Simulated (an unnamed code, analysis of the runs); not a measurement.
# Scatterers in a linear Na chain, part 3 of 4

Wanted: T(E), conductance and thermopower of the chain with each of a few defects.

unnamed code; DFT PBE, plane waves, PAW; relaxation of a chain's period (the session's first sound run).

So far, transmission at the energy nearest the Fermi level, one spin: step 5 (transmission between the leads, 13 atoms, defect C set into …) 0.387. Also channels at the energy nearest the Fermi level, one spin: step 3 (the perfect wire) 1.

## Step 6: Landauer integrals, 13 atoms

This step: Landauer integrals over the computed T(E), interpolated linearly between its energies (analysis of the runs above).

Conductance and thermopower are moments of T(E) over the thermal window; sliding the window along E stands for a gate that leaves T(E) rigid.

Numbers from this step:

```
conductance at 300 K, interpolated from T(E) : 0.3832 G₀
thermopower at 300 K                         : 8.445 μV/K
Lorenz number over L0                        : 0.9871
```

T(E) held rigid; rough near sharp steps of T(E). Table of conductance at 300 K by shift of the leads' level:

| shift of the leads' level (eV) | conductance at 300 K (G₀) |
| --- | --- |
| -0.95 | 0.00976 |
| -0.90 | 0.0596 |
| -0.80 | 0.593 |
| -0.75 | 0.850 |
| -0.65 | 0.930 |
| -0.60 | 0.854 |
| -0.55 | 0.754 |
| -0.45 | 0.566 |
| -0.40 | 0.504 |
| -0.30 | 0.446 |
| -0.25 | 0.437 |
| -0.20 | 0.434 |
| -0.10 | 0.420 |
| -0.05 | 0.404 |
| 0.05 | 0.360 |
| 0.10 | 0.336 |
| 0.15 | 0.316 |
| 0.25 | 0.286 |
| 0.30 | 0.277 |
| 0.40 | 0.270 |
| 0.45 | 0.269 |
| 0.55 | 0.270 |
| 0.60 | 0.271 |
| 0.65 | 0.270 |
| 0.75 | 0.265 |
| 0.80 | 0.261 |
| 0.90 | 0.253 |
| 0.95 | 0.249 |
| 1.00 | 0.245 |
| 1.10 | 0.239 |
| 1.15 | 0.237 |
| 1.25 | 0.233 |
| 1.30 | 0.231 |
| 1.35 | 0.229 |
| 1.45 | 0.222 |
| 1.50 | 0.218 |
| 1.60 | 0.207 |
| 1.65 | 0.200 |

T(E) held rigid; rough near sharp steps of T(E). Thermopower at 300 K against shift of the leads' level:

| shift of the leads' level (eV) | thermopower at 300 K (μV/K) |
| --- | --- |
| -0.95 | -435 |
| -0.90 | -281 |
| -0.80 | -75.2 |
| -0.75 | -29.8 |
| -0.65 | 7.25 |
| -0.60 | 15.1 |
| -0.55 | 19.6 |
| -0.45 | 19.1 |
| -0.40 | 14.6 |
| -0.30 | 4.68 |
| -0.25 | 2.04 |
| -0.20 | 1.41 |
| -0.10 | 4.38 |
| -0.05 | 6.60 |
| 0.05 | 9.51 |
| 0.10 | 9.61 |
| 0.15 | 8.81 |
| 0.25 | 5.50 |
| 0.30 | 3.63 |
| 0.40 | 0.742 |
| 0.45 | -0.0268 |
| 0.55 | -0.220 |
| 0.60 | 0.171 |
| 0.65 | 0.720 |
| 0.75 | 1.82 |
| 0.80 | 2.20 |
| 0.90 | 2.44 |
| 0.95 | 2.33 |
| 1.00 | 2.11 |
| 1.10 | 1.57 |
| 1.15 | 1.35 |
| 1.25 | 1.21 |
| 1.30 | 1.33 |
| 1.35 | 1.58 |
| 1.45 | 2.44 |
| 1.50 | 3.04 |
| 1.60 | 4.62 |
| 1.65 | 5.69 |

The two levels move by half the bias each and T(E) is held rigid. Table of current from the zero-bias T(E) by bias:

```csv
bias (V),current from the zero-bias T(E) (μA)
0.000,0
0.100,2.97
0.200,5.91
0.300,8.82
0.400,11.7
0.500,14.5
0.600,17.3
0.700,20.1
0.800,23.0
0.900,26.1
1.000,29.5
1.100,33.3
1.200,37.5
1.300,42.0
1.400,46.7
1.500,51.3
1.600,55.1
1.700,57.8
1.800,59.3
1.900,60.4
2.000,61.3
```

By hand, Mott's formula: S = −(π²k²T/3e) d ln T/dE, and π²k²T/3e = 7.33 μV/K × eV at 300 K. The computed T is 0.416 at -0.075 eV and 0.352 at +0.065 eV, so d ln T/dE ≈ -1.18 per eV and S ≈ 8.67 μV/K, against 8.45 from the integrals.

The thermopower is 8.45 μV/K. The Lorenz ratio is 0.99, where the Wiedemann-Franz law gives 1. Moving the level by up to 0.1 eV either way gives 4.4 to 9.6 μV/K.

## Step 7: Relaxation of the scattering region, 14 atoms, defect HH set into the chain

This step: DFT PBE, plane waves, PAW; relaxation of a junction in a chain, ends held (unnamed code).

System of this step: linear Na chain, HH set into the chain. The cell holds 14 atoms: 12 Na and 2 H. Cell: a = 7.500 Å, b = 7.500 Å, c = 41.941 Å, α = 90.0°, β = 90.0°, γ = 90.0°. Regions: held atoms, 7 atoms (7 Na); free atoms, 7 atoms (5 Na and 2 H). Vacuum lies along a and b. The structure's axis is c.

7 atoms at the defect are free to relax, while 7 stay where the perfect chain has them, so that the ends still repeat as a lead.

input.yaml

```yaml
crystal:
  lattice:
    - [7.5, 0.0, 0.0]
    - [0.0, 7.5, 0.0]
    - [0.0, 0.0, 41.9407583167]
  atoms:
    - { symbol: Na, position: [0.5, 0.5, 0.0] }
    - { symbol: Na, position: [0.5, 0.5, 0.08034221] }
    - { symbol: Na, position: [0.5, 0.5, 0.160684419] }
    - { symbol: Na, position: [0.5, 0.5, 0.241026629] }
    - { symbol: Na, position: [0.5, 0.5, 0.321368838] }
    - { symbol: Na, position: [0.5, 0.5, 0.401711048] }
    - { symbol: Na, position: [0.5, 0.5, 0.482053257] }
    - { symbol: Na, position: [0.5, 0.5, 0.598288952] }
    - { symbol: Na, position: [0.5, 0.5, 0.678631162] }
    - { symbol: Na, position: [0.5, 0.5, 0.758973371] }
    - { symbol: Na, position: [0.5, 0.5, 0.839315581] }
    - { symbol: Na, position: [0.5, 0.5, 0.91965779] }
    - { symbol: H, position: [0.5, 0.5, 0.526675722] }
    - { symbol: H, position: [0.5, 0.5, 0.546942404] }
kpoints:
  mp_grid: { grid: [1, 1, 2] }
scf:
  occupations: { method: fermi_dirac, width: 0.05 }
hamiltonian:
  xc: pbe
relax:
  constraints: [{ sites: [0, 1, 2, 3, 9, 10, 11] }]
  f_tol: 0.03
  max_steps: 40
```

Command:

```console
$ dft run input.yaml --threads 4 --pin off --max-ram 8192MiB --backend cpu --events-out ev --progress --plain --runs-dir out
```

Numbers of over 12 decimals in the logs are rounded to 6 here.

The program printed:

```text
[...]
Crystal: 14 atoms, lattice volume = 2359.168 Å³
Basis set: ecut = 420 eV, 46181 PW (Γ), exchange–correlation on 108×108×576 points (8 copies of the dense FFT grid, shifted against one another)
Bands: 69, of which v1, the nominal top of the filled ones, is band 55 counted from 1 (54 counted from 0)
Symmetry: 8 space group operations
[...]
k-points: 2
[...]
SCF iter   1: F=—  HF=-17862.644325 eV  |F-HF|=—  |Δ(HF+E_count)|=         —  Δρ=2.00e-3  dr2=5.45e0  ethr=1.77e-3  ⟨swp⟩=15.0  Hψ=726  notcnv=0  defer=1
[...]
SCF iter   7: F=-17862.344817 eV  HF=-17862.344819 eV  |F-HF|=1.38e-6  |Δ(HF+E_count)|=   8.88e-6  Δρ=6.84e-6  dr2=3.01e-6  ethr=2.05e-8  ⟨swp⟩=5.0  Hψ=390  notcnv=0
SCF 1 converged in 7 iterations: F = -17862.344817 eV  dr2 = 3.01e-6
[...]
relax step   1: F+E_penalty+E_count = -17862.34481745 eV  Δ(F+E_penalty+E_count) = +0.000e0 eV  max|allowed force component| = 2.147e0 eV/Å  Δτ_max = 0.0000 Å  (7 SCF iters, dr2 threshold 2.25e-5 eV, accepted)
[...]
SCF iter   4: F=-17862.587293 eV  HF=-17862.587304 eV  |F-HF|=1.15e-5  |Δ(HF+E_count)|=   2.15e-5  Δρ=2.07e-5  dr2=3.95e-5  ethr=9.09e-8  ⟨swp⟩=3.0  Hψ=486  notcnv=0
SCF 2 converged in 4 iterations: F = -17862.587293 eV  dr2 = 3.95e-5
[...]
relax step   2: F+E_penalty+E_count = -17862.58729254 eV  Δ(F+E_penalty+E_count) = -2.425e-1 eV  max|allowed force component| = 6.367e-1 eV/Å  Δτ_max = 0.1508 Å  (4 SCF iters, dr2 threshold 1.00e-4 eV, accepted)
SCF iter   1: F=—  HF=-17862.694703 eV  |F-HF|=—  |Δ(HF+E_count)|=         —  Δρ=6.23e-4  dr2=8.37e-2  ethr=7.89e-4  ⟨swp⟩=6.5  Hψ=315  notcnv=0  defer=2
[...]
SCF iter   6: F=-17862.696097 eV  HF=-17862.696097 eV  |F-HF|=1.04e-7  |Δ(HF+E_count)|=   6.10e-7  Δρ=3.65e-6  dr2=3.97e-7  ethr=2.30e-8  ⟨swp⟩=4.0  Hψ=380  notcnv=0
SCF 3 converged in 6 iterations: F = -17862.696097 eV  dr2 = 3.97e-7
relax step   3: F+E_penalty+E_count = -17862.69609658 eV  Δ(F+E_penalty+E_count) = -1.088e-1 eV  max|allowed force component| = 2.200e-1 eV/Å  Δτ_max = 0.1920 Å  (6 SCF iters, dr2 threshold 2.53e-5 eV, accepted)
[...]
relax step   4: F+E_penalty+E_count = -17862.71078464 eV  Δ(F+E_penalty+E_count) = -1.469e-2 eV  max|allowed force component| = 1.367e-1 eV/Å  Δτ_max = 0.2000 Å  (5 SCF iters, dr2 threshold 4.26e-6 eV, accepted)
[...]
relax step   5: F+E_penalty+E_count = -17862.72731635 eV  Δ(F+E_penalty+E_count) = -1.653e-2 eV  max|allowed force component| = 7.294e-2 eV/Å  Δτ_max = 0.1105 Å  (6 SCF iters, dr2 threshold 2.23e-6 eV, accepted)
[...]
relax step   6: F+E_penalty+E_count = -17862.72856327 eV  Δ(F+E_penalty+E_count) = -1.247e-3 eV  max|allowed force component| = 3.666e-2 eV/Å  Δτ_max = 0.0622 Å  (5 SCF iters, dr2 threshold 1.52e-6 eV, accepted)
SCF iter   1: F=—  HF=-17862.729165 eV  |F-HF|=—  |Δ(HF+E_count)|=         —  Δρ=3.29e-5  dr2=5.09e-5  ethr=3.80e-6  ⟨swp⟩=3.0  Hψ=231  notcnv=0  defer=2
[...]
SCF iter   4: F=-17862.728697 eV  HF=-17862.728697 eV  |F-HF|=4.27e-8  |Δ(HF+E_count)|=   8.34e-8  Δρ=1.95e-6  dr2=8.73e-8  ethr=9.09e-11  ⟨swp⟩=5.5  Hψ=491  notcnv=0
SCF 7 converged in 4 iterations: F = -17862.728697 eV  dr2 = 8.73e-8
relax step   7: F+E_penalty+E_count = -17862.72869659 eV  Δ(F+E_penalty+E_count) = -1.333e-4 eV  max|allowed force component| = 1.140e-2 eV/Å  Δτ_max = 0.0130 Å  (4 SCF iters, accepted)
SCF converged after 4 iterations
Free energy (F): -17862.728697 eV
[...]
Internal energy: -17862.675259 eV  (E = F + TS)
E sigma→0 (E₀):  -17862.701978 eV
Entropy (-TS):   -0.053438 eV (-3.817 meV/atom)
Fermi energy:    -2.166004 eV
[...]
--- Forces (eV/Å), atoms counted from 1 ---
  atom   1  Na     0.00000000     0.00000000    -0.04166634
  atom   2  Na     0.00000000     0.00000000     0.04465238
  atom   3  Na     0.00000000     0.00000000    -0.05570085
  atom   4  Na    -0.00000000     0.00000000    -0.08048478
  atom   5  Na    -0.00000000     0.00000000     0.00069502
  atom   6  Na    -0.00000000     0.00000000     0.00091785
  atom   7  Na    -0.00000000     0.00000000    -0.00181101
  atom   8  Na     0.00000000     0.00000000    -0.00343917
  atom   9  Na     0.00000000     0.00000000     0.00058240
  atom  10  Na     0.00000000     0.00000000     0.14509043
  atom  11  Na     0.00000000     0.00000000    -0.05990847
  atom  12  Na     0.00000000     0.00000000     0.04587044
  atom  13  H      0.00000000     0.00000000     0.01139577
  atom  14  H     -0.00000000     0.00000000    -0.00614666
  max |Σ_I F_I| component: 4.70e-5 eV/Å
--- Relaxed structure (7 steps of the walk, 7 accepted, 0 SCFs on fresh bases) ---
  F+E_penalty+E_count = -17862.72869659 eV   max|allowed force component| = 1.140e-2 eV/Å
  atoms:
    - { symbol: Na, position: [0.5, 0.5, 0.0] }
    - { symbol: Na, position: [0.5, 0.5, 0.08034221] }
    - { symbol: Na, position: [0.5, 0.5, 0.160684419] }
    - { symbol: Na, position: [0.5, 0.5, 0.241027] }
    - { symbol: Na, position: [0.5, 0.5, 0.315989] }
    - { symbol: Na, position: [0.5, 0.5, 0.394146] }
    - { symbol: Na, position: [0.5, 0.5, 0.467760] }
    - { symbol: Na, position: [0.5, 0.5, 0.607207] }
    - { symbol: Na, position: [0.5, 0.5, 0.680927] }
    - { symbol: Na, position: [0.5, 0.5, 0.758973] }
    - { symbol: Na, position: [0.5, 0.5, 0.839316] }
    - { symbol: Na, position: [0.5, 0.5, 0.919658] }
    - { symbol: H, position: [0.5, 0.5, 0.528178] }
    - { symbol: H, position: [0.5, 0.5, 0.546385] }
```

The job ended after 30 s (4 threads of AMD EPYC 7R13 (Zen 3), shared host; peak memory 2.1 GiB; 1.8 min of CPU time).

The steps of the relaxation:

| step | energy less that of the first step (eV) | largest force component (eV/Å) |
| --- | --- | --- |
| 1 | 0.0000 | 2.1475 |
| 2 | -0.2425 | 0.6367 |
| 3 | -0.3513 | 0.2200 |
| 4 | -0.3660 | 0.1367 |
| 5 | -0.3825 | 0.0729 |
| 6 | -0.3837 | 0.0367 |
| 7 | -0.3839 | 0.0114 |

Forces are held to the 8 operations that the run works with; a distortion that breaks them can't arise in this run.

The atoms that moved most (Å):

```
atom     dx     dy      dz  length
 Na7  0.000  0.000  -0.599   0.599
 Na8  0.000  0.000   0.374   0.374
 Na6  0.000  0.000  -0.317   0.317
 Na5  0.000  0.000  -0.226   0.226
 Na9  0.000  0.000   0.096   0.096
 H13  0.000  0.000   0.063   0.063
 H14  0.000  0.000  -0.023   0.023
```

Numbers from this step:

```yaml
energy_at_zero_smearing: -17862.7020 eV
```

The largest force component on a free atom ends at 0.011 eV/Å, under the limit of 0.03. The first H ends nearest to H at 0.76 Å. 1 atom of the wire itself, hydrogen apart, moved by over 0.45 Å, up to 0.60 Å.

## Step 8: Transmission, 14 atoms, defect HH set into the chain

This step: DFT PBE, plane waves, PAW; transmission of a junction in a chain (unnamed code).

The transmission is computed for this geometry in the same way.

input.yaml

```yaml
crystal:
  lattice:
    - [7.5, 0.0, 0.0]
    - [0.0, 7.5, 0.0]
    - [0.0, 0.0, 41.9407583167]
  atoms:
    - { symbol: Na, position: [0.5, 0.5, 0.0] }
    - { symbol: Na, position: [0.5, 0.5, 0.08034221] }
    - { symbol: Na, position: [0.5, 0.5, 0.160684419] }
    - { symbol: Na, position: [0.5, 0.5, 0.241026629] }
    - { symbol: Na, position: [0.5, 0.5, 0.3159886009] }
    - { symbol: Na, position: [0.5, 0.5, 0.394146012] }
    - { symbol: Na, position: [0.5, 0.5, 0.467760019] }
    - { symbol: Na, position: [0.5, 0.5, 0.6072068197] }
    - { symbol: Na, position: [0.5, 0.5, 0.6809267055] }
    - { symbol: Na, position: [0.5, 0.5, 0.758973371] }
    - { symbol: Na, position: [0.5, 0.5, 0.839315581] }
    - { symbol: Na, position: [0.5, 0.5, 0.91965779] }
    - { symbol: H, position: [0.5, 0.5, 0.5281782789] }
    - { symbol: H, position: [0.5, 0.5, 0.546384954] }
kpoints:
  mp_grid: { grid: [1, 1, 3] }
scf:
  occupations: { method: fermi_dirac, width: 0.05 }
hamiltonian:
  xc: pbe
output:
  transmission:
    e_range: [-2, 2]
    de: 0.035
    kmesh: [1, 1]
    reduced_basis: true
    leads: [[11, 0]]
  dos: { projected: true, e_range: [-4, 3] }
  write_potential: true
  write_density: true
  volumetric_format: npy
```

The program printed:

```text
[...]
Crystal: 14 atoms, lattice volume = 2359.168 Å³
Basis set: ecut = 420 eV, 46181 PW (Γ)
Bands: 69, of which v1, the nominal top of the filled ones, is band 55 counted from 1 (54 counted from 0)
Symmetry: 8 space group operations
[...]
k-points: 2 of 3 (time reversal used)
[...]
SCF iter   1: F=—  HF=-17862.902972 eV  |F-HF|=—  |Δ(HF+E_count)|=         —  Δρ=1.63e-3  dr2=2.09e0  ethr=1.77e-3  ⟨swp⟩=14.0  Hψ=857  notcnv=0  defer=2
[...]
SCF iter   9: F=-17862.729766 eV  HF=-17862.729766 eV  |F-HF|=5.74e-9  |Δ(HF+E_count)|=   4.53e-8  Δρ=2.34e-7  dr2=1.23e-8  ethr=9.09e-11  ⟨swp⟩=2.0  Hψ=232  notcnv=0
SCF 1 converged in 9 iterations: F = -17862.729766 eV  dr2 = 1.23e-8
[...]
transmission: 53 of 318 steps passed
transmission: 106 of 318 steps passed
[...]
transmission: 318 of 318 steps passed
WARN: The input density's exchange-correlation potential varies sharply where the density is thin. Do not read a vacuum level from v_tot or v_xc, or from such a field of the output density. On a cell that repeats whose density bears no net charge and no dipole along the vacuum's axis use v_es (v_loc + v_h of the components); under efield.dipole_correction with no amplitude use v_es + v_field, which holds any external [...]
SCF converged after 9 iterations
Free energy (F): -17862.729766 eV
[...]
Internal energy: -17862.678709 eV  (E = F + TS)
E sigma→0 (E₀):  -17862.704238 eV
Entropy (-TS):   -0.051057 eV (-3.647 meV/atom)
Fermi energy:    -2.165167 eV
[...]
--- Band table (eV) ---
  k-point 0: bands = [... 51 lower, -2.8627, -2.7407, -2.5105, -2.3290, -1.9935, -1.7459, -1.2899, -1.0216, ... 10 higher]
  k-point 1: bands = [... 51 lower, -2.8793, -2.7151, -2.5473, -2.2815, -2.0509, -1.6798, -1.3716, -0.9273, ... 10 higher]
--- Transmission ---
  basis      : 497 plane waves across, 53 finite elements along
  points     : 1, standing for a mesh of 1 x 1
[...]
filled         : 4.3 meV over the level at which it is neutral
    channels       : 1.000000e0 a spin
[...]
junction   : crystal 0 to crystal 0, 1.68 to 40.26 Å
    transmission   : 1.738029e-1 a spin
[...]
conductance    : 2.3660e13 S/m² at 300 K (2.3641e13 on every other energy)
[...]
resistance     : 3.5005e-2 Ω µm² beyond half of each lead's own
```

The job ended after 34 s (4 threads; peak memory 1.9 GiB).

Numbers from this step:

```yaml
energy_at_zero_smearing: -17862.7042 eV
transmission_at_the_energy_nearest_the_fermi_level_one_spin: 0.1738
step_of_the_lead_s_hamiltonian: 5 meV
conductance_of_the_junction: 0.1718 G₀
```

Transmission, one spin against energy, zero at the Fermi level:

| energy (eV) | transmission, one spin |
| --- | --- |
| -2.000 | 0 |
| -1.895 | 0 |
| -1.790 | 0 |
| -1.685 | 0 |
| -1.615 | 0 |
| -1.510 | 0 |
| -1.405 | 0 |
| -1.300 | 0 |
| -1.195 | 0 |
| -1.090 | 0 |
| -0.985 | 0 |
| -0.915 | 0 |
| -0.810 | 0.0808 |
| -0.705 | 0.0657 |
| -0.600 | 0.0956 |
| -0.495 | 0.117 |
| -0.390 | 0.117 |
| -0.285 | 0.125 |
| -0.215 | 0.139 |
| -0.110 | 0.164 |
| -0.005 | 0.174 |
| 0.100 | 0.164 |
| 0.205 | 0.150 |
| 0.310 | 0.143 |
| 0.415 | 0.147 |
| 0.485 | 0.155 |
| 0.590 | 0.171 |
| 0.695 | 0.188 |
| 0.800 | 0.201 |
| 0.905 | 0.208 |
| 1.010 | 0.214 |
| 1.115 | 0.222 |
| 1.185 | 0.229 |
| 1.290 | 0.245 |
| 1.395 | 0.263 |
| 1.500 | 0.279 |
| 1.605 | 0.290 |
| 1.710 | 0.294 |
| 1.815 | 0.292 |
| 1.885 | 0.291 |

The open channels of the lead, one spin by energy, zero at the Fermi level:

| energy (eV) | open channels of the lead, one spin |
| --- | --- |
| -2.00 | 0 |
| -1.90 | 0 |
| -1.79 | 0 |
| -1.69 | 0 |
| -1.58 | 0 |
| -1.48 | 0 |
| -1.37 | 0 |
| -1.23 | 0 |
| -1.12 | 0 |
| -1.02 | 0 |
| -0.92 | 0 |
| -0.81 | 1 |
| -0.70 | 1 |
| -0.60 | 1 |
| -0.49 | 1 |
| -0.39 | 1 |
| -0.28 | 1 |
| -0.18 | 1 |
| -0.07 | 1 |
| -0.01 | 1 |
| 0.07 | 1 |
| 0.17 | 1 |
| 0.28 | 1 |
| 0.38 | 1 |
| 0.48 | 1 |
| 0.59 | 1 |
| 0.69 | 1 |
| 0.80 | 1 |
| 0.91 | 1 |
| 1.01 | 1 |
| 1.11 | 1 |
| 1.22 | 1 |
| 1.36 | 1 |
| 1.47 | 1 |
| 1.57 | 1 |
| 1.68 | 1 |
| 1.78 | 1 |
| 1.89 | 1 |
| 1.99 | 1 |

Projected DOS an atom over height of the atomic layer and energy from the Fermi level. Layers: Na Na Na Na Na Na Na H H Na Na Na Na Na (hydrogen named only where alone); broadened by a Gaussian of 0.15 eV, since few k-points sample the long cell.

Ten even steps from '0' (0.00 states/eV) to '9' (1.53 states/eV), each cell a mean:
```
22112310013211
33201320024201
11420330023024
22241230032042
33142140041241
33415050050524
44425160061634
55463470064374
77765960069578
66679830049866
11122100001111
00000000000000
00000000000000
00000000000000
00000000000000
00000000000000
00000000000000
00000000000000
00000000000000
00000000000000
00000000000000
00000000000000
```
Columns: height of the atomic layer (Å) from 0 to 38.6 (not evenly spaced); rows upwards: energy from the Fermi level (eV) from -3.98 to 1.47.

The conductance is 0.172 G₀, with 1 channel a spin open in the lead. The lead's Hamiltonian steps by 5.0 meV, which the program lets pass, though it counts in the error estimate.

## Step 9: Conductance and thermopower from T(E), 14 atoms

This step: Landauer integrals over the computed T(E), interpolated linearly between its energies (analysis of the runs above).

Numbers from this step:

```
conductance at 300 K, interpolated from T(E) : 0.1716 G₀
thermopower at 300 K                         : 0.4091 μV/K
Lorenz number over L0                        : 0.9678
```

T(E) held rigid; rough near sharp steps of T(E). Table of conductance at 300 K by shift of the leads' level:

| shift of the leads' level (eV) | conductance at 300 K (G₀) |
| --- | --- |
| -0.95 | 0.00132 |
| -0.85 | 0.0300 |
| -0.75 | 0.0646 |
| -0.70 | 0.0700 |
| -0.60 | 0.0947 |
| -0.50 | 0.114 |
| -0.40 | 0.118 |
| -0.30 | 0.125 |
| -0.25 | 0.133 |
| -0.15 | 0.154 |
| -0.05 | 0.170 |
| 0.05 | 0.169 |
| 0.15 | 0.157 |
| 0.20 | 0.151 |
| 0.30 | 0.144 |
| 0.40 | 0.147 |
| 0.50 | 0.157 |
| 0.55 | 0.165 |
| 0.65 | 0.181 |
| 0.75 | 0.195 |
| 0.85 | 0.204 |
| 0.95 | 0.211 |
| 1.00 | 0.214 |
| 1.10 | 0.221 |
| 1.20 | 0.232 |
| 1.30 | 0.247 |
| 1.40 | 0.263 |
| 1.45 | 0.271 |
| 1.55 | 0.285 |
| 1.65 | 0.292 |

T(E) held rigid; rough near sharp steps of T(E). The thermopower at 300 K by shift of the leads' level:

```
shift of the leads' level (eV)  thermopower at 300 K (μV/K)
                         -0.95                         -407
                         -0.90                         -252
                         -0.80                        -43.6
                         -0.75                        -13.6
                         -0.65                        -22.6
                         -0.60                        -20.2
                         -0.55                        -13.5
                         -0.45                        -2.30
                         -0.40                        -1.82
                         -0.30                        -7.56
                         -0.25                        -10.1
                         -0.20                        -10.9
                         -0.10                        -6.95
                         -0.05                        -3.29
                          0.05                         3.44
                          0.10                         5.31
                          0.15                         5.85
                          0.25                         3.46
                          0.30                         1.21
                          0.40                        -3.42
                          0.45                        -5.20
                          0.55                        -6.91
                          0.60                        -6.83
                          0.65                        -6.27
                          0.75                        -4.43
                          0.80                        -3.50
                          0.90                        -2.27
                          0.95                        -2.08
                          1.00                        -2.16
                          1.10                        -2.95
                          1.15                        -3.50
                          1.25                        -4.49
                          1.30                        -4.77
                          1.35                        -4.82
                          1.45                        -4.17
                          1.50                        -3.51
                          1.60                        -1.83
                          1.65                       -0.985
```

The two levels move by half the bias each and T(E) is held rigid. Current from the zero-bias T(E) against bias:

| bias (V) | current from the zero-bias T(E) (μA) |
| --- | --- |
| 0.000 | 0 |
| 0.100 | 1.32 |
| 0.200 | 2.62 |
| 0.300 | 3.86 |
| 0.400 | 5.03 |
| 0.500 | 6.14 |
| 0.600 | 7.20 |
| 0.700 | 8.23 |
| 0.800 | 9.26 |
| 0.900 | 10.3 |
| 1.000 | 11.3 |
| 1.100 | 12.4 |
| 1.200 | 13.4 |
| 1.300 | 14.5 |
| 1.400 | 15.5 |
| 1.500 | 16.5 |
| 1.600 | 17.5 |
| 1.700 | 18.4 |
| 1.800 | 19.3 |
| 1.900 | 20.1 |
| 2.000 | 20.9 |

The thermopower is 0.409 μV/K. The Lorenz ratio is 0.97, where the Wiedemann-Franz law gives 1. Moving the level by up to 0.1 eV either way gives -7.0 to 5.3 μV/K.

(Part 3 of 4 ends here.)

[Logs are printed without paths, hosts, clocks, repeated set-up lines and the standing remarks that a program may print on its own settings, such as how far it seeks lower states.]

[Hosts, paths, dates, database ids (printed as entryN), source tags and the programs' standing remarks are cut or masked in the printed files.]
